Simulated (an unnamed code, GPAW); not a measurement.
# Screening of a field by 1T-CdBrI monolayer, part 2 of 3

Aim: the dipole that a field along the normal induces in 1T-CdBrI monolayer.

GPAW 26.7.0 and the unnamed code; unnamed-code plane waves; layer without images along its normal, relaxation of atoms and in-plane cell; PAW set soft_1 (the session's first sound run).

So far. Step 2 (Relaxation): The relaxation lowered the energy of the cell by 1.56 eV.

## 3. The slab's potential

With the geometry fixed, the planar mean of the potential gives the vacuum level on each side.

This step: GPAW, PAW setups; slab in vacuum (GPAW 26.7.0).

The cell differs from the one that the last finished run ended in (c 28.320 → 19.267 Å).

Input file run.py:

```python
import json
import numpy as np
from ase import Atoms
from gpaw import GPAW, PW

slab = Atoms(
    ['I', 'Cd', 'Br'],
    positions=[
        [2.10558, 1.21566, 8.00000],
        [-0.00000, -0.00000, 9.75944],
        [-0.00000, 2.43131, 11.26740]],
    cell=[[4.21116, -0.0, 0.0], [-2.10558, 3.64697, -0.0], [0.0, -0.0, 19.2674]],
    pbc=[True, True, False])

slab.calc = GPAW(mode=PW(400), xc='PBE', kpts={'size': (9, 9, 1), 'gamma': True},
                 occupations={'name': 'fermi-dirac', 'width': 0.05}, nbands='160%',
                 convergence={'density': 1e-05}, maxiter=200,
                 poissonsolver={'dipolelayer': 'xy'},
                 symmetry={'tolerance': 1e-3}, txt='slab.txt')
result = {}
energy = slab.get_potential_energy()
fermi = slab.calc.get_fermi_level()
v = slab.calc.get_electrostatic_potential().mean((0, 1)) - fermi
n = slab.calc.get_pseudo_density().mean((0, 1))
L = slab.cell[2, 2]
z = np.arange(len(v)) * L / len(v)
low, high = slab.positions[:, 2].min(), slab.positions[:, 2].max()
below, above = np.interp([low - 5.8, high + 5.8], z, v)
slopes = [np.interp(x, z, np.gradient(v, z)) for x in (low - 5.8, high + 5.8)]
eps = np.array([[slab.calc.get_eigenvalues(k, s) for k in range(len(slab.calc.get_ibz_k_points()))]
                for s in range(slab.calc.get_number_of_spins())]) - fermi
top, bottom = eps[eps < 0].max(), eps[eps > 0].min()
dipole = slab.get_dipole_moment()[2]
print(f'energy {energy:.4f} eV, Fermi level {fermi:.4f} eV, dipole {dipole:.5f} e A')
print(f'potential 5.8 A off the faces, from the Fermi level: lower {below:.4f} eV, upper {above:.4f} eV')
print(f'slope of the potential there: lower {slopes[0]:.5f}, upper {slopes[1]:.5f} eV/A')
print(f'nearest levels on the mesh: {top:.4f} and {bottom:.4f} eV')
print('magnetic moment', round(slab.get_magnetic_moment(), 3))
result.update(energy=energy, fermi=fermi, dipole=dipole, below=below, above=above, slopes=slopes, edges=[top, bottom],
              z=z.tolist(), v=v.tolist(), n=n.tolist(), positions=slab.positions.tolist(),
              forces=slab.get_forces(apply_constraint=False).tolist(), moments=slab.get_magnetic_moments().tolist())
json.dump(result, open('result.json', 'w'))
```

Started as:

```console
OMP_NUM_THREADS=1 OPENBLAS_NUM_THREADS=1 python run.py
```

The log of the run:

```text
energy -6.1114 eV, Fermi level -2.0116 eV, dipole -0.02653 e A
potential 5.8 A off the faces, from the Fermi level: lower 4.8023 eV, upper 5.1155 eV
slope of the potential there: lower -0.00003, upper 0.00004 eV/A
nearest levels on the mesh: -1.5131 and 1.0392 eV
magnetic moment 0.0
```

Numbers from this step:

- dipole along the normal: -0.02653 e·Å
- levels nearest the Fermi level on the mesh: -1.513, 1.039 eV from the Fermi level
- upper work function: 5.116 eV
- lower work function: 4.802 eV
- upper ionisation energy: 6.629 eV

Electrostatic potential energy of an electron (without an applied field's), less the Fermi level, planar mean against z:

```
z (Å)  electrostatic potential energy of an electron (without an applied field's), less the Fermi level, planar mean (eV)
  0.0                                                                                                                4.96
  0.5                                                                                                                4.80
  1.0                                                                                                                4.80
  1.5                                                                                                                4.80
  2.0                                                                                                                4.80
  2.5                                                                                                                4.80
  3.0                                                                                                                4.80
  3.5                                                                                                                4.80
  4.0                                                                                                                4.80
  4.5                                                                                                                4.80
  5.0                                                                                                                4.80
  5.5                                                                                                                4.77
  6.0                                                                                                                4.66
  6.5                                                                                                                4.18
  7.0                                                                                                                2.12
  7.5                                                                                                               -5.21
  8.0                                                                                                               -14.1
  8.5                                                                                                               -6.42
  9.0                                                                                                               -2.15
  9.5                                                                                                               -7.67
 10.0                                                                                                               -7.96
 10.5                                                                                                               -2.81
 11.0                                                                                                               -7.48
 11.5                                                                                                               -7.00
 12.0                                                                                                                1.47
 12.5                                                                                                                4.34
 13.0                                                                                                                4.95
 13.5                                                                                                                5.08
 14.0                                                                                                                5.11
 14.5                                                                                                                5.11
 15.0                                                                                                                5.12
 15.5                                                                                                                5.12
 16.0                                                                                                                5.12
 16.5                                                                                                                5.12
 17.0                                                                                                                5.12
 17.5                                                                                                                5.12
 18.0                                                                                                                5.12
 18.5                                                                                                                5.12
 19.0                                                                                                                5.07
```

Pseudo valence density, planar mean against z:

```
z (Å)  pseudo valence density, planar mean (e/Å³)
 0.00                                           0
 0.43                                           0
 1.07                                           0
 1.50                                           0
 2.14                                           0
 2.57                                           0
 3.00                                           0
 3.64                                      6.6e-6
 4.07                                      2.2e-5
 4.71                                      1.4e-4
 5.14                                      5.2e-4
 5.57                                     0.00186
 6.21                                      0.0126
 6.64                                      0.0438
 7.28                                       0.204
 7.71                                       0.211
 8.14                                       0.156
 8.78                                       0.267
 9.21                                       0.323
 9.85                                       0.763
10.28                                       0.367
10.92                                       0.305
11.35                                       0.254
11.77                                       0.241
12.42                                      0.0545
12.84                                      0.0142
13.49                                     0.00186
13.92                                      4.9e-4
14.34                                      1.3e-4
14.99                                      1.7e-5
15.41                                      4.7e-6
16.06                                           0
16.48                                           0
16.91                                           0
17.55                                           0
17.98                                           0
18.63                                           0
19.05                                           0
```

The layer is gapped, so the Fermi level lies somewhere inside the gap, set by smearing and numerics, and these work functions are no property of the material; the band edges below the vacuum level are. The potential is flat to 4.2e-5 eV/Å where it is read, so the vacuum is wide enough. The geometry is the other program's minimum; here the largest force on a free atom is 7.5e-4 eV/Å.

## 4. Field on

A uniform field along the normal polarises the slab; the atoms stay fixed, so this is the electronic response alone.

Edit run.py of step 3 so:

```diff
@@ -4,2 +4,3 @@
 from gpaw import GPAW, PW
+from gpaw.external import ConstantElectricField
 
@@ -18,2 +19,3 @@
                  poissonsolver={'dipolelayer': 'xy'},
+                 external=ConstantElectricField(-0.2, [0, 0, 1]),
                  symmetry={'tolerance': 1e-3}, txt='slab.txt')
```

The log of the run:

```text
energy -6.1251 eV, Fermi level -1.9191 eV, dipole -0.11082 e A
potential 5.8 A off the faces, from the Fermi level: lower 4.2064 eV, upper 5.5121 eV
slope of the potential there: lower -0.00003, upper 0.00004 eV/A
nearest levels on the mesh: -1.5474 and 0.9556 eV
magnetic moment 0.0
```

This step gave:

| Property | Result |
| --- | --- |
| dipole along the normal | -0.1108 e·Å |
| levels nearest the Fermi level on the mesh | -1.547, 0.9556 eV from the Fermi level |
| potential below the slab, the applied field's own ramp left out | 4.206 eV from the Fermi level |
| potential above the slab, the applied field's own ramp left out | 5.512 eV from the Fermi level |

Table of electrostatic potential energy of an electron (without an applied field's), less the Fermi level, planar mean by z:

z (Å), electrostatic potential energy of an electron (without an applied field's), less the Fermi level, planar mean (eV) and a bar from the least value:
```
      0.0        4.9 #############################
      0.5        4.2 ############################
      1.0        4.2 ############################
      1.5        4.2 ############################
      2.0        4.2 ############################
      2.5        4.2 ############################
      3.0        4.2 ############################
      3.5        4.2 ############################
      4.0        4.2 ############################
      4.5        4.2 ############################
      5.0        4.2 ############################
      5.5        4.2 ############################
      6.0        4.1 ############################
      6.5        3.6 ###########################
      7.0        1.6 ########################
      7.5       -5.7 #############
      8.0      -14.5 
      8.5       -6.7 ############
      9.0       -2.3 ##################
      9.5       -7.8 ##########
     10.0       -8.0 ##########
     10.5       -2.7 ##################
     11.0       -7.3 ###########
     11.5       -6.8 ############
     12.0        1.8 ########################
     12.5        4.7 #############################
     13.0        5.3 ##############################
     13.5        5.5 ##############################
     14.0        5.5 ##############################
     14.5        5.5 ##############################
     15.0        5.5 ##############################
     15.5        5.5 ##############################
     16.0        5.5 ##############################
     16.5        5.5 ##############################
     17.0        5.5 ##############################
     17.5        5.5 ##############################
     18.0        5.5 ##############################
     18.5        5.5 ##############################
     19.0        5.3 ##############################
```

Force by atom:

```
atom  x (eV/Å)  y (eV/Å)  z (eV/Å)    size
  I1    0.0000    0.0000    0.0360  0.0360
 Cd2    0.0000    0.0000   -0.0832  0.0832
 Br3    0.0000    0.0000    0.0473  0.0473
```

The dipole is now -0.111 e Å, against -0.027 in the run without a field.

## 5. Field on

Edit run.py of step 4 so:

```diff
@@ -19,3 +19,3 @@
                  poissonsolver={'dipolelayer': 'xy'},
-                 external=ConstantElectricField(-0.2, [0, 0, 1]),
+                 external=ConstantElectricField(-0.1, [0, 0, 1]),
                  symmetry={'tolerance': 1e-3}, txt='slab.txt')
```

The log of the run:

```text
energy -6.1161 eV, Fermi level -1.9730 eV, dipole -0.06871 e A
potential 5.8 A off the faces, from the Fermi level: lower 4.5118 eV, upper 5.3213 eV
slope of the potential there: lower -0.00003, upper 0.00004 eV/A
nearest levels on the mesh: -1.5222 and 1.0060 eV
magnetic moment 0.0
```

This step gave:

| Property | Result |
| --- | --- |
| dipole along the normal | -0.06871 e·Å |
| levels nearest the Fermi level on the mesh | -1.522, 1.006 eV from the Fermi level |
| potential below the slab, the applied field's own ramp left out | 4.512 eV from the Fermi level |
| potential above the slab, the applied field's own ramp left out | 5.321 eV from the Fermi level |

Table of electrostatic potential energy of an electron (without an applied field's), less the Fermi level, planar mean by z:

z (Å), electrostatic potential energy of an electron (without an applied field's), less the Fermi level, planar mean (eV) and a bar from the least value:
```
        0        4.9 #############################
        1        4.5 #############################
        2        4.5 #############################
        3        4.5 #############################
        4        4.5 #############################
        5        4.5 #############################
        6        4.4 #############################
        7        1.9 #########################
        8      -14.3 
        9       -2.2 ##################
       10       -8.0 ##########
       11       -7.4 ###########
       12        1.6 ########################
       13        5.2 ##############################
       14        5.3 ##############################
       15        5.3 ##############################
       16        5.3 ##############################
       17        5.3 ##############################
       18        5.3 ##############################
       19        5.2 ##############################
```

The dipole is now -0.0687 e Å, against -0.027 in the run without a field.

## 6. Field on

Edit run.py of step 5 so:

```diff
@@ -19,3 +19,3 @@
                  poissonsolver={'dipolelayer': 'xy'},
-                 external=ConstantElectricField(-0.1, [0, 0, 1]),
+                 external=ConstantElectricField(-0.05, [0, 0, 1]),
                  symmetry={'tolerance': 1e-3}, txt='slab.txt')
```

The log of the run:

```text
energy -6.1132 eV, Fermi level -2.0021 eV, dipole -0.04765 e A
potential 5.8 A off the faces, from the Fermi level: lower 4.6668 eV, upper 5.2281 eV
slope of the potential there: lower -0.00003, upper 0.00004 eV/A
nearest levels on the mesh: -1.5078 and 1.0326 eV
magnetic moment 0.0
```

## 7. Field on

Edit run.py of step 6 so:

```diff
@@ -19,3 +19,3 @@
                  poissonsolver={'dipolelayer': 'xy'},
-                 external=ConstantElectricField(-0.05, [0, 0, 1]),
+                 external=ConstantElectricField(0.05, [0, 0, 1]),
                  symmetry={'tolerance': 1e-3}, txt='slab.txt')
```

The log of the run:

```text
energy -6.1106 eV, Fermi level -2.0645 eV, dipole -0.00552 e A
potential 5.8 A off the faces, from the Fermi level: lower 4.9813 eV, upper 5.0462 eV
slope of the potential there: lower -0.00003, upper 0.00004 eV/A
nearest levels on the mesh: -1.4754 and 1.0887 eV
magnetic moment 0.0
```

(Part 2 of 3 ends here.)

[Logs are printed without paths, hosts, clocks, repeated set-up lines and the standing remarks that a program may print on its own settings, such as how far it seeks lower states.]

[Hosts, paths, dates, database ids (printed as entryN), source tags and the programs' standing remarks are cut or masked in the printed files.]
